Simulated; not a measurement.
## KCl (model cell, started as NiAs type): phonon inputs changed

Aim: a phonon run on KCl (model cell, started as NiAs type) at the usual settings, then tests of other inputs against it.

Calculated with an electronic-structure code; DFT LDA, scalar-relativistic, plane waves, PAW; PAW set soft_1.

The structure was built from a prototype and need not be the compound's stable phase.

## (1) The starting structure

It takes space group P6_3/mmc (No. 194, hexagonal). Conventional cell: a = 4.189 Å, b = 4.189 Å, c = 7.391 Å, α = 90.00°, β = 90.00°, γ = 120.00°. Nearest to K lie 6 Cl at 3.04 Å. Cl has 6 K at 3.04 Å nearest. Farther neighbours and most contacts between anions are not listed.

## (2) Zone-centre response

The cell comes from relaxations at this level that are not shown. The zone centre comes first: it holds the modes that light can see, as far as symmetry allows. The response to a homogeneous field gives the Born charges and the dielectric tensor, and its change with displacement the Raman tensors.

The input, input.yaml:

```yaml
crystal:
  lattice:
    - [4.1886849741, 0.0, 0.0]
    - [-2.094342487, 3.6275075961, 0.0]
    - [0.0, 0.0, 7.3909153336]
  atoms:
    - { symbol: K, position: [0.0, 0.0, 0.0] }
    - { symbol: K, position: [0.0, 0.0, 0.5] }
    - { symbol: Cl, position: [0.3333333333, 0.6666666667, 0.25] }
    - { symbol: Cl, position: [0.6666666667, 0.3333333333, 0.75] }
kpoints:
  mp_grid: { grid: [6, 6, 4] }
hamiltonian:
  xc: lda
  pseudopotentials: { kind: paw, paw: { folder: soft_1 }, xc_functional: pbe }
scf:
  occupations: { method: fixed }
output:
  eigenvalues: true
phonons:
  method: dfpt
  dielectric: true
  rigid_motions: translations
  raman: true
```

Run with:

```console
> dft run input.yaml --threads 4 --pin off --max-ram 10240MiB --backend cpu --events-out ev --progress --plain --runs-dir out
```

Numbers of over 12 decimals in the logs are rounded to 6 here.

What it wrote:

```text
Engine: dft, aarch64-unknown-linux-gnu
Pseudopotentials: kind: paw
Pseudopotential: K, paw, valence charge 9, recommended cutoff 420 eV (normal), soft_1/K.paw
Pseudopotential: Cl, paw, valence charge 7, recommended cutoff 420 eV (normal), soft_1/Cl.paw
Functional definition: SPW92
  exchange = slater_x
  correlation = pw_c
Crystal: 4 atoms, lattice volume = 112.301 Å³
Basis set: ecut = 420 eV, 2167 PW (Γ), exchange–correlation on 60×60×100 points (8 copies of the dense FFT grid, shifted against one another)
Bands: 20, of which v1, the nominal top of the filled ones, is band 16 counted from 1 (15 counted from 0)
Symmetry: 24 space group operations
k-points: 47 of 144 (irreducible under 2 space group operations, time reversal used)
Non-local potential: K, projectors of the file, l = 0: 3, l = 1: 2, l = 2: 2
Non-local potential: Cl, projectors of the file, l = 0: 2, l = 1: 2, l = 2: 1
PAW form: soft (Blöchl's): semilocal exchange-correlation on the pseudo side does not see the compensation charge
PAW frozen core: K, regenerated for the run's functional, and the local potential with it (the file was generated under x = pbe(κ = 0.804, μ = 0.219515), c = pbe(β = 0.066725))
PAW frozen core: Cl, regenerated for the run's functional, and the local potential with it (the file was generated under x = pbe(κ = 0.804, μ = 0.219515), c = pbe(β = 0.066725))
PAW one-centre angular grid: K, 110 points (default); XC on 64 Gauss nodes
PAW one-centre angular grid: Cl, 110 points (default); XC on 64 Gauss nodes
Initial density: superposition of atomic densities (chi_scale 0.1, normalization cell, long waves kept (reshape's long-wave potential 0.00 eV rms))
Initial wavefunctions: pseudopotential atomic-orbital guess
Functional: x = slater, c = lda
SCF iter   1: F=—  HF=-5090.275353 eV  |F-HF|=—  |Δ(HF+E_count)|=         —  Δρ=4.89e-2  dr2=4.35e0  ethr=3.10e-3  ⟨swp⟩=4.5  Hψ=4294  notcnv=0  defer=60
preconditioner: auto → Resta (q_TF=auto, 2.213 Å⁻¹)  ε∞=2.7  [insulator: Δε(μ)=3.856 eV  Ē_g=14.105 eV  n_scr=22 (ndim 8)  ℏωp=18.5 eV  f_vac=0.000  ε∞_Penn≈2.7]
SCF iter   2: F=—  HF=-5088.669242 eV  |F-HF|=—  |Δ(HF+E_count)|=    1.61e0  Δρ=1.31e-2  dr2=4.30e-1  ethr=3.10e-3  ⟨swp⟩=3.3  Hψ=2429  notcnv=0  defer=81
SCF iter   3: F=—  HF=-5088.488966 eV  |F-HF|=—  |Δ(HF+E_count)|=   1.80e-1  Δρ=5.54e-3  dr2=5.47e-2  ethr=1.34e-3  ⟨swp⟩=2.9  Hψ=1796  notcnv=0  defer=93
SCF iter   4: F=—  HF=-5088.472132 eV  |F-HF|=—  |Δ(HF+E_count)|=   1.68e-2  Δρ=1.03e-3  dr2=2.05e-3  ethr=1.71e-4  ⟨swp⟩=4.0  Hψ=1814  notcnv=0  defer=94
SCF iter   5: F=—  HF=-5088.472256 eV  |F-HF|=—  |Δ(HF+E_count)|=   1.24e-4  Δρ=2.72e-4  dr2=1.02e-4  ethr=6.39e-6  ⟨swp⟩=2.8  Hψ=1653  notcnv=0  defer=93
SCF iter   6: F=—  HF=-5088.472328 eV  |F-HF|=—  |Δ(HF+E_count)|=   7.16e-5  Δρ=3.45e-5  dr2=1.35e-6  ethr=3.19e-7  ⟨swp⟩=2.5  Hψ=1466  notcnv=0  defer=93
SCF iter   7: F=—  HF=-5088.472330 eV  |F-HF|=—  |Δ(HF+E_count)|=   2.32e-6  Δρ=5.26e-6  dr2=3.00e-8  ethr=4.22e-9  ⟨swp⟩=2.8  Hψ=1758  notcnv=0  defer=91
SCF iter   8: F=—  HF=-5088.472330 eV  |F-HF|=—  |Δ(HF+E_count)|=   2.73e-8  Δρ=6.39e-7  dr2=4.40e-10  ethr=9.37e-11  ⟨swp⟩=2.3  Hψ=1598  notcnv=0  defer=91
SCF iter   9: F=-5088.472330 eV  HF=-5088.472330 eV  |F-HF|=5.46e-12  |Δ(HF+E_count)|=  3.26e-10  Δρ=7.84e-8  dr2=8.47e-12  ethr=1.00e-12  ⟨swp⟩=11.9  Hψ=6861  notcnv=0
SCF 1 converged in 9 iterations: F = -5088.472330 eV  dr2 = 8.47e-12
  greatest PAW one-centre occupation: 0.985 electrons in one spin orbital (limit 2), on the K atom at site 1 (counted from 0), in its partial waves of l = 0
DFPT response loops at Γ: preconditioner auto → Resta (q_TF=auto, 2.213 Å⁻¹)  ε∞=3.5 (no band partly filled); β = 1.00, the filter's whole step (`scf.mixing.beta` (0.50) is not read by the response loops at its default; to damp them type it under 1.00, their step now; it binds the ground state too); Broyden in place of MSR1
── the response to a field inside a basis, on 6×6×4 k-points: an SCF that follows is theirs, and a resumed run solves both again ──
Bands: 17, of which v1, the nominal top of the filled ones, is band 16 counted from 1 (15 counted from 0)
k-points: 24 of 144 (irreducible under 8 space group operations)
Initial density: handed on by an earlier stage of this run
Initial wavefunctions: pseudopotential atomic-orbital guess (no wavefunctions were taken with the density)
Eigensolver: Dense (24 Hₖ)
SCF iter   1: F=—  HF=-5088.468559 eV  |F-HF|=—  |Δ(HF+E_count)|=         —  Δρ=8.86e-5  dr2=1.38e-6  ethr=1.00e-1
preconditioner: auto → Resta (q_TF=auto, 2.213 Å⁻¹)  ε∞=3.0  [insulator: Δε(μ)=5.340 eV  Ē_g=13.264 eV  n_scr=22 (ndim 8)  ℏωp=18.5 eV  f_vac=0.057  ε∞_Penn≈3.0]
SCF iter   2: F=—  HF=-5088.468559 eV  |F-HF|=—  |Δ(HF+E_count)|=   4.32e-7  Δρ=4.54e-5  dr2=3.60e-7  ethr=4.31e-9
SCF iter   3: F=—  HF=-5088.468560 eV  |F-HF|=—  |Δ(HF+E_count)|=   1.94e-7  Δρ=2.53e-6  dr2=2.81e-9  ethr=1.13e-9
SCF iter   4: F=—  HF=-5088.468560 eV  |F-HF|=—  |Δ(HF+E_count)|=  1.50e-10  Δρ=4.11e-7  dr2=1.69e-10  ethr=8.79e-12
SCF iter   5: F=-5088.468560 eV  HF=-5088.468560 eV  |F-HF|=2.73e-12  |Δ(HF+E_count)|=  1.64e-11  Δρ=8.01e-8  dr2=7.74e-12  ethr=1.00e-12
SCF 1 converged in 5 iterations: F = -5088.468560 eV  dr2 = 7.74e-12
DFPT response loops at Γ: preconditioner auto → Resta (q_TF=auto, 2.213 Å⁻¹)  ε∞=3.4 (no band partly filled); β = 1.00, the filter's whole step (`scf.mixing.beta` (0.50) is not read by the response loops at its default; to damp them type it under 1.00, their step now; it binds the ground state too); Broyden in place of MSR1
DFPT response loops at Γ: mixed as the last ones told, above
DFPT response loops at Γ: preconditioner auto → Resta (q_TF=auto, 2.213 Å⁻¹)  ε∞=3.5 (no band partly filled); β = 1.00, the filter's whole step (`scf.mixing.beta` (0.50) is not read by the response loops at its default; to damp them type it under 1.00, their step now; it binds the ground state too); Broyden in place of MSR1
SCF converged after 9 iterations
Free energy (F): -5088.472330 eV
Harris-Foulkes:  -5088.472330 eV  (|F-HF|=5.46e-12)
Internal energy: -5088.472330 eV  (E = F + TS)
E sigma→0 (E₀):  -5088.472330 eV
Fermi energy:    1.408099 eV
--- Per-component energies (eV) ---
  E_band       = -244.706034
  E_kinetic    = 816.826249
  E_local      = -1586.346510  (includes V_loc(G=0)·N_el)
  E_nonlocal   = 96.845179
  E_hartree    = 530.396941
  E_xc         = -480.619923
  E_vxc        = -562.284765  (∫ρ·V_xc dr)
  E_paw        = -2736.344966  (= ΣΔE_a)
  E_vpaw       = -70.540321  (= ΣTr[D̂ρ^β])
  E_aug_tail   = 0.000220  (compensation charges beyond the density's cutoff)
  E_ewald      = -1730.125503
  E_core_change = 0.895984  (= ΣΔE_core)
  E_smearing   = -0.000000  (= −TS)
  E_closure    = 0.000000  (closes the sum)
  Σ components = -5088.472330   (vs F -5088.472330, Δ=0.00e0)
--- Band table (eV; the first three rows and the last of 47) ---
  k-point 0: bands = [... 12 lower, 1.0425, 1.2366, 1.4081, 1.4081, 6.4383, 8.3713, 8.8554, 9.8116]
  k-point 1: bands = [... 12 lower, 1.0928, 1.0928, 1.3510, 1.3510, 6.8417, 8.5940, 8.5981, 9.7816]
  k-point 2: bands = [... 12 lower, 1.2185, 1.2185, 1.2185, 1.2185, 7.7690, 7.7690, 9.1409, 9.1409]
  k-point 46: bands = [... 12 lower, 0.7803, 0.8697, 0.9354, 1.0173, 8.4363, 8.9949, 9.2578, 9.7340]
--- Phonons (Γ-DFPT): 4 representative perturbations + reference, on 47 of 144 k-points (Σ response iterations 12) ---
  k mesh reduced under 2 symmetry operations, with k and −k counted as one. Each operation leaves every solved perturbation unchanged. A smaller set is not considered because the run solves the response to a homogeneous field
  ASR residual: 4.135e-5 → 0.000e0 eV/Å²; symmetrization residual: 2.811e-6 eV/Å²
  ASR residual per site (eV/Å²): 2.11e-5 2.11e-5 4.14e-5 4.14e-5
  Γ frequencies (cm⁻¹): 0.00 0.00 0.00 101.57 101.57 119.45 119.45 155.42 155.42 163.37 167.07 179.94
  ε∞ (high-frequency dielectric tensor):
        2.496936    -0.000000     0.000000
       -0.000000     2.496936     0.000000
        0.000000     0.000000     2.535444
  ε⁰ (static dielectric tensor: ions relaxed, cell fixed):
        4.828501    -0.000000     0.000000
       -0.000000     4.828501    -0.000000
        0.000000    -0.000000     4.783707
  ε⁰ − ε∞ (ionic part):
        2.331564    -0.000000     0.000000
       -0.000000     2.331564    -0.000000
        0.000000    -0.000000     2.248263
  softest optical mode at Γ: 101.57 cm⁻¹; the repairs (sum rule, projections) moved no ω² at Γ by more than (0.76 cm⁻¹)²
  Born effective charges Z* (e; rows j = field, columns β = displacement):
    site 0:
         1.09311   -0.00000    0.00000
        -0.00000    1.09311   -0.00000
        -0.00000    0.00000    1.15389
    site 1:
         1.09311   -0.00000   -0.00000
        -0.00000    1.09311    0.00000
         0.00000   -0.00000    1.15389
    site 2:
        -1.09311    0.00000    0.00000
         0.00000   -1.09311   -0.00000
        -0.00000    0.00000   -1.15389
    site 3:
        -1.09311    0.00000    0.00000
         0.00000   -1.09311   -0.00000
        -0.00000   -0.00000   -1.15389
  Z* charge neutrality: 1.484e-5 e pre-enforcement
  k-mesh period / interband length: 25.1 Å / 1.24 Å = 20.27 at k = (0.0000, 0.0000, 0.0000), direct gap 5.030 eV — 14 or more, which is no proof of convergence
  Raman tensors (in the event stream and the table raman_tensors.tsv): an entry may err by 6.3e-4 Å², one of the second-order susceptibility by 1.7e-19 pm/V (basis, points and sum rule); their sum over the sites missed zero by 2.220e-16 Å² ahead of its enforcement
  optical modes at Γ without the LO–TO term, one row a degenerate level:
      ω (cm⁻¹)  modes    IR ((D/Å)²/amu)  static Raman (Å⁴/amu)  depolarisation
        101.57      2             0.0000                 0.0000               —
        119.45      2             0.0000                 0.6163           0.750
        155.42      2             5.9308                 0.0000               —
        163.37      1             0.0000                 0.0000               —
        167.07      1             3.3043                 0.0000               —
        179.94      1             0.0000                 0.0000               —
  optical modes at Γ + LO–TO along q̂ = [1.0000, 0.0000, 0.0000]:
      ω (cm⁻¹)  modes    IR ((D/Å)²/amu)  static Raman (Å⁴/amu)  depolarisation
        101.57      2             0.0000                 0.0000               —
        119.45      2             0.0000                 0.6163           0.750
        155.42      1             2.9654                 0.0000               —
        163.37      1             0.0000                 0.0000               —
        167.07      1             3.3043                 0.0000               —
        179.94      1             0.0000                 0.0000               —
        216.13      1             2.9654                 0.0000               —
  optical modes at Γ + LO–TO along q̂ = [0.0000, 1.0000, 0.0000]:
      ω (cm⁻¹)  modes    IR ((D/Å)²/amu)  static Raman (Å⁴/amu)  depolarisation
        101.57      2             0.0000                 0.0000               —
        119.45      2             0.0000                 0.6163           0.750
        155.42      1             2.9654                 0.0000               —
        163.37      1             0.0000                 0.0000               —
        167.07      1             3.3043                 0.0000               —
        179.94      1             0.0000                 0.0000               —
        216.13      1             2.9654                 0.0000               —
  optical modes at Γ + LO–TO along q̂ = [0.0000, 0.0000, 1.0000]:
      ω (cm⁻¹)  modes    IR ((D/Å)²/amu)  static Raman (Å⁴/amu)  depolarisation
        101.57      2             0.0000                 0.0000               —
        119.45      2             0.0000                 0.6163           0.750
        155.42      2             5.9308                 0.0000               —
        163.37      1             0.0000                 0.0000               —
        179.94      1             0.0000                 0.0000               —
        229.49      1             3.3043                 0.0000               —
```

Wall time 1.9 min (4 threads of Arm Neoverse V1, shared host); peak memory 1.1 GiB.

Reading the cycles: dr2 is the Hartree energy of the density residual (eV), the measure of convergence; HF is the Harris–Foulkes estimate of the energy, which meets the free energy F at convergence.

This step gave:

```yaml
gap_on_the_k_mesh: 5.030 eV
volume_per_atom: 28.08 Å³
sum_rule_residual_before_enforcement: 4.14e-5 eV/Å²
miss_of_the_charge_sum_rule: 1.48e-5 e
point_group: 6/mmm
highest_optical_mode_at_the_zone_centre_no_lo_to_term: 179.9 cm⁻¹
lowest_optical_zone_centre_mode: 101.6 cm⁻¹
mean_high_frequency_dielectric_constant: 2.510
largest_born_charge_third_of_the_trace: 1.113 e
mean_static_dielectric_constant: 4.814
top_of_the_zone_centre_spectrum_with_the_field: 229.5 cm⁻¹
```

Without the LO-TO term. Patterns of degenerate modes are one choice out of their space. Modes at Γ, with each element's share of the kinetic energy:

```csv
mode,frequency (cm⁻¹),symmetry,K %,Cl %
1,0.0,acoustic,52,48
2,0.0,acoustic,52,48
3,0.0,acoustic,52,48
4,101.6,E2u,100,0
5,101.6,E2u,100,0
6,119.5,E2g,0,100
7,119.5,E2g,0,100
8,155.4,E1u,48,52
9,155.4,E1u,48,52
10,163.4,B1g,0,100
11,167.1,A2u,48,52
12,179.9,B2u,100,0
```

Displacements in mode 4 (101.6 cm⁻¹), the largest set to 1:
```
K1  -1.00 -0.04  0.00
K2   1.00  0.04  0.00
Cl3  0.00  0.00  0.00
Cl4  0.00  0.00  0.00
```

Displacements in mode 6 (119.5 cm⁻¹), the largest set to 1:
```
K1   0.00  0.00  0.00
K2   0.00  0.00  0.00
Cl3 -1.00 -0.09  0.00
Cl4  1.00  0.09  0.00
```

Before it was imposed, the acoustic sum rule was missed by 4.1e-5 eV/Å² and the charge sum rule by 1.5e-5 e. Small misses are needed for a sound result but don't prove that mesh and cutoff are converged. The lowest optical mode is real, 102 cm⁻¹.

(Part 1 of 2 ends here.)

[Logs are printed without paths, hosts, clocks, repeated set-up lines and the standing remarks that a program may print on its own settings, such as how far it seeks lower states.]

[Hosts, paths, dates, database ids (printed as entryN), source tags and the programs' standing remarks are cut or masked in the printed files.]
